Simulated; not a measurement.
# Scatterers in a Ir chain started as a strip of triangles

Wanted: T(E), conductance and thermopower of the chain with each of a few defects.

Calculated with an electronic-structure code; DFT PBE, plane waves, PAW; relaxation of a chain's period, in the first sound run; inputs show where later runs differ.

Report form: the programs' logs are mostly left out.

## (1) Set-up

The cell holds 2 atoms: 2 Ir. Cell: a = 9.000 Å, b = 7.500 Å, c = 2.759 Å, α = 90.0°, β = 90.0°, γ = 90.0°. Vacuum lies along a and b. The structure's axis is c.

## (2) Relaxation of atoms and period

Band widths follow the bond lengths, so the chain is relaxed first. The atoms and the third cell vector are free; the box across stays fixed as vacuum. Moments are seeded so that a magnetic state can form if it lies lower. A Fermi-Dirac smearing is set since the result may be a metal. The pressure printed is a third of the stress's trace over the whole box, vacuum included; only the stress along the axis is relaxed.

Contents of input.yaml:

```yaml
crystal:
  lattice:
    - [9.0, 0.0, 0.0]
    - [0.0, 7.5, 0.0]
    - [0.0, 0.0, 2.75937]
  atoms:
    - { symbol: Ir, position: [0.369026667, 0.5, 0.0], spin: 1.0 }
    - { symbol: Ir, position: [0.630973333, 0.5, 0.5], spin: 1.0 }
magnetization:
  spin_polarized: true
kpoints:
  mp_grid: { grid: [1, 1, 29] }
scf:
  occupations: { method: fermi_dirac, width: 0.05 }
hamiltonian:
  xc: pbe
relax:
  cell: { fix: [a, b, alpha, beta, gamma] }
  max_steps: 60
```

Launch:

```
> dft run input.yaml --threads 4 --pin off --max-ram 8192MiB --backend cpu --events-out ev --progress --plain --runs-dir out
```

It took 14 s on 4 threads of Intel Xeon 6975P-C (Granite Rapids), shared host; peak memory 0.53 GiB; 46 s of CPU time.

The steps of the relaxation:

```csv
step,energy less that of the first step (eV),largest force component (eV/Å),pressure (GPa),volume (Å³)
1,0.0000,2.8649,-4.97,186.26
2,-0.6869,1.6273,0.19,180.84
3,-0.9197,0.4644,-1.13,171.66
4,-0.9578,0.2452,0.05,166.00
5,-0.9559,0.2325,0.64,162.81
6,-0.9637,0.0411,-0.16,164.82
7,-0.9640,0.0109,-0.04,164.55
8,-0.9640,0.0003,-0.05,164.55
9*,-0.9608,0.0008,-0.05,164.55
```

Relaxation steps marked * repeat the geometry before them on a plane-wave basis chosen anew for their cell, so energy and pressure can jump there. Relaxation step 5 was tried and not accepted.

Forces are held to the 8 operations that the run works with; a distortion that breaks them can't arise in this run.

```csv
cell as run,before,after,change
c (Å),2.759,2.438,-11.7 %
```

The atoms that moved most (Å, along periodic axes as changes of fractional coordinates times the final cell, across vacuum about the mean position):

```csv
atom,dx,dy,dz,length
Ir1,0.059,0.000,0.000,0.059
Ir2,-0.059,0.000,0.000,0.059
```

Final coordinates:

```xyz
2
Lattice="9.0000 0.0000 0.0000 0.0000 7.5000 0.0000 0.0000 0.0000 2.4377" Properties=species:S:1:pos:R:3
Ir    3.3799    3.7500    0.0000
Ir    5.6201    3.7500    1.2189
```

Numbers from this step:

```
energy at zero smearing    : -23864.6859 eV
total moment               : 1.293 μB
absolute moment            : 1.302 μB
cell length along the wire : 2.438 Å
```

Site moment by atom:

```csv
atom,site moment (μB)
Ir1,0.499
Ir2,0.499
```

The cell's length comes to 2.438 Å with an absolute moment of 1.30 μB a cell.

## (3) The wire at its relaxed period

This step: DFT PBE, plane waves, PAW; channels and complex bands of a perfect chain.

At the relaxed period the Bloch states of the perfect chain are found at each energy: those that move forward count the open channels, and those that decay describe how a disturbance dies away inside the wire itself. An energy step of 0.035 eV is under the 0.039 eV that the program asks for its thermal average at 300 K.

input.yaml, the sections that differ from step 2:

```yaml
crystal:
  lattice:
    - [9.0, 0.0, 0.0]
    - [0.0, 7.5, 0.0]
    - [0.0, 0.0, 2.4377243418]
  atoms:
    - { symbol: Ir, position: [0.375548242, 0.5, 0.0], spin: 0.5 }
    - { symbol: Ir, position: [0.624451758, 0.5, 0.5], spin: 0.5 }
kpoints:
  mp_grid: { grid: [1, 1, 33] }
output:
  transmission:
    e_range: [-2, 2]
    de: 0.035
    kmesh: [1, 1]
    reduced_basis: true
    leads: [[0, 0]]
# magnetization, scf, hamiltonian: as in step 2
# relax: removed
```

Run time: 31 s. Hardware: 4 threads; peak memory 0.73 GiB; 1.7 min of CPU time.

Numbers from this step:

* energy at zero smearing: -23864.6930 eV
* total moment: 1.411 μB
* absolute moment: 1.420 μB
* channels at the energy nearest the Fermi level, spin up: 7
* channels at the energy nearest the Fermi level, spin down: 9
* conductance of the lead as this run defines it: 7.976 G₀
* band gap: 0 eV

Table of open channels of the lead by energy, zero at the Fermi level:

```csv
energy (eV),spin up,spin down
-2.000,5,4
-1.895,5,5
-1.790,5,5
-1.685,5,5
-1.615,7,5
-1.510,7,5
-1.405,7,5
-1.300,7,5
-1.195,8,5
-1.090,8,7
-0.985,8,7
-0.915,8,7
-0.810,7,7
-0.705,8,8
-0.600,8,8
-0.495,8,8
-0.390,9,7
-0.285,7,9
-0.215,7,8
-0.110,7,8
-0.005,7,9
0.100,7,9
0.205,7,7
0.310,5,7
0.415,5,7
0.485,5,7
0.590,5,7
0.695,5,5
0.800,4,5
0.905,4,5
1.010,4,5
1.115,4,5
1.185,4,4
1.290,3,4
1.395,3,4
1.500,3,4
1.605,3,3
1.710,3,3
1.815,3,3
1.885,3,3
```

Spin up; the slowest values at each energy, most degenerate partners merged, listed up to 1.5 1/Å. Table of Im kz of the slowest decaying states by energy, zero at the Fermi level:

```csv
energy (eV),decay 1 (Å⁻¹),decay 2 (Å⁻¹),decay 3 (Å⁻¹),decay 4 (Å⁻¹)
-2.000,0.190,0.323,0.615,1.00
-1.790,0.128,0.300,0.530,0.950
-1.615,0.275,0.440,0.899,1.15
-1.405,0.236,0.285,0.826,1.12
-1.195,0.189,0.734,1.09,1.21
-0.985,0.136,0.601,1.06,1.19
-0.810,0.0762,0.338,1.04,1.17
-0.600,0.0330,0.356,1.01,1.15
-0.390,0.325,0.979,1.12,1.16
-0.215,0.253,0.302,0.955,1.10
-0.005,0.372,0.464,0.927,1.08
0.205,0.452,0.557,0.900,1.05
0.415,0.143,0.513,0.623,0.874
0.590,0.199,0.555,0.667,0.855
0.800,0.0764,0.247,0.597,0.711
1.010,0.163,0.287,0.633,0.747
1.185,0.204,0.315,0.659,0.774
1.395,0.0663,0.240,0.346,0.687
1.605,0.0839,0.267,0.374,0.712
1.815,0.0825,0.289,0.400,0.734
```

Spin down; the slowest values at each energy, most degenerate partners merged, listed up to 1.5 1/Å. Im kz of the slowest decaying states against energy, zero at the Fermi level:

```csv
energy (eV),decay 1 (Å⁻¹),decay 2 (Å⁻¹),decay 3 (Å⁻¹),decay 4 (Å⁻¹)
-2.000,0.145,0.241,0.349,0.752
-1.790,0.232,0.337,0.693,1.08
-1.615,0.212,0.323,0.638,1.05
-1.405,0.169,0.300,0.560,1.000
-1.195,0.0818,0.269,0.464,0.948
-0.985,0.230,0.331,0.888,1.11
-0.810,0.119,0.192,0.831,1.09
-0.600,0.137,0.748,1.06,1.16
-0.390,0.0314,0.0521,0.636,1.03
-0.215,0.0388,0.176,0.473,1.01
-0.005,0.344,0.977,1.09,1.13
0.205,0.171,0.308,0.948,1.06
0.415,0.206,0.321,0.920,1.03
0.590,0.398,0.402,0.898,1.01
0.800,0.126,0.467,0.510,0.873
1.010,0.194,0.522,0.583,0.849
1.185,0.0817,0.235,0.559,0.630
1.395,0.167,0.274,0.598,0.677
1.605,0.0045,0.213,0.307,0.632
1.815,0.0622,0.246,0.337,0.661
```

By hand: the program gives 9.1558 × 10^14 S/m² over the cell's cross-section of 67.50 Å² = 6.750 × 10^-19 m², so one cell conducts 6.180 × 10^-4 S. Divided by G0 = 2e²/h = 7.748 × 10^-5 S this is 7.98 G0, a resistance of 1.62 kΩ.

At the computed energy nearest the Fermi level there are 7 spin-up and 9 spin-down channels, and the thermal average gives 7.98 G₀.

## (4) Relaxation of the scattering region

This step: DFT PBE, plane waves, PAW; relaxation of a junction in a chain, ends held.

System of this step: Ir chain started as a strip of triangles, one Ir replaced by Os. The cell holds 18 atoms: 17 Ir and 1 Os. Cell: a = 9.000 Å, b = 7.500 Å, c = 21.940 Å, α = 90.0°, β = 90.0°, γ = 90.0°. Regions: held atoms, 12 atoms (12 Ir); free atoms, 6 atoms (5 Ir and 1 Os). Vacuum lies along a and b. The structure's axis is c.

6 atoms at the defect are free to relax, while 12 stay where the perfect chain has them, so that the ends still repeat as a lead.

Contents of input.yaml:

```yaml
crystal:
  lattice:
    - [9.0, 0.0, 0.0]
    - [0.0, 7.5, 0.0]
    - [0.0, 0.0, 21.9395190762]
  atoms:
    - { symbol: Ir, position: [0.375548242, 0.5, 0.0], spin: 0.5 }
    - { symbol: Ir, position: [0.624451758, 0.5, 0.055555556], spin: 0.5 }
    - { symbol: Ir, position: [0.375548242, 0.5, 0.111111111], spin: 0.5 }
    - { symbol: Ir, position: [0.624451758, 0.5, 0.166666667], spin: 0.5 }
    - { symbol: Ir, position: [0.375548242, 0.5, 0.222222222], spin: 0.5 }
    - { symbol: Ir, position: [0.624451758, 0.5, 0.277777778], spin: 0.5 }
    - { symbol: Ir, position: [0.375548242, 0.5, 0.333333333], spin: 0.5 }
    - { symbol: Ir, position: [0.624451758, 0.5, 0.388888889], spin: 0.5 }
    - { symbol: Os, position: [0.375548242, 0.5, 0.444444444], spin: 1.5 }
    - { symbol: Ir, position: [0.624451758, 0.5, 0.5], spin: 0.5 }
    - { symbol: Ir, position: [0.375548242, 0.5, 0.555555556], spin: 0.5 }
    - { symbol: Ir, position: [0.624451758, 0.5, 0.611111111], spin: 0.5 }
    - { symbol: Ir, position: [0.375548242, 0.5, 0.666666667], spin: 0.5 }
    - { symbol: Ir, position: [0.624451758, 0.5, 0.722222222], spin: 0.5 }
    - { symbol: Ir, position: [0.375548242, 0.5, 0.777777778], spin: 0.5 }
    - { symbol: Ir, position: [0.624451758, 0.5, 0.833333333], spin: 0.5 }
    - { symbol: Ir, position: [0.375548242, 0.5, 0.888888889], spin: 0.5 }
    - { symbol: Ir, position: [0.624451758, 0.5, 0.944444444], spin: 0.5 }
magnetization:
  spin_polarized: true
kpoints:
  mp_grid: { grid: [1, 1, 3] }
scf:
  occupations: { method: fermi_dirac, width: 0.05 }
hamiltonian:
  xc: pbe
relax:
  constraints: [{ sites: [0, 1, 2, 3, 4, 5, 12, 13, 14, 15, 16, 17] }]
  f_tol: 0.03
  max_steps: 40
```

It took 6.1 min on 4 threads; peak memory 4.2 GiB.

Step by step:

```csv
step,energy less that of the first step (eV),largest force component (eV/Å)
1,0.0000,0.4549
2,-0.0346,0.1630
3,-0.1172,0.8387
4,-0.3058,0.7116
5,-0.5061,0.9502
6,-0.7196,0.6881
7,-0.8416,0.8475
8,-0.8834,0.2982
9,-0.9230,0.2901
10,-0.9582,0.5701
11,-0.9967,0.1786
12,-0.9876,0.2404
13,-0.9996,0.0742
14,-1.0014,0.0262
15,-0.9999,0.1570
16,-1.0020,0.0431
17,-1.0018,0.0847
18,-1.0022,0.0206
```

Relaxation steps 12, 15, 17 were tried and not accepted.

The atoms that moved most (Å):

```csv
atom,dx,dy,dz,length
Os9,1.195,0.000,-0.328,1.239
Ir8,1.026,0.000,-0.286,1.065
Ir11,-0.219,0.000,-0.943,0.968
Ir12,-0.626,0.000,-0.607,0.872
Ir10,0.850,0.000,-0.038,0.851
Ir7,0.059,0.000,0.073,0.093
```

This step gave:

```yaml
energy_at_zero_smearing: -214231.6597 eV
total_moment: 12.93 μB
absolute_moment: 13.14 μB
```

Site moment by atom:

```csv
atom,site moment (μB)
Ir1,0.605
Ir2,0.655
Ir3,0.758
Ir4,0.704
Ir5,0.605
Ir6,0.419
Ir7,0.243
Ir8,0.127
Os9,0.250
Ir10,0.130
Ir11,0.449
Ir12,0.495
Ir13,0.566
Ir14,0.856
Ir15,0.654
Ir16,0.728
Ir17,0.669
Ir18,0.556
```

The largest force component on a free atom ends at 0.021 eV/Å, under the limit of 0.03. Os ends nearest to Ir at 2.31 Å, Ir at 2.33 Å, Ir at 2.38 Å, Ir at 2.42 Å and Ir at 3.40 Å; its sphere holds +0.25 μB. 4 atoms of the wire itself, hydrogen apart, moved by over 0.45 Å, up to 1.07 Å.

(Continued in part 2 of 3.)

[Logs are printed without paths, hosts, clocks, repeated set-up lines and the standing remarks that a program may print on its own settings, such as how far it seeks lower states.]

[Hosts, paths, dates, database ids (printed as entryN), source tags and the programs' standing remarks are cut or masked in the printed files.]
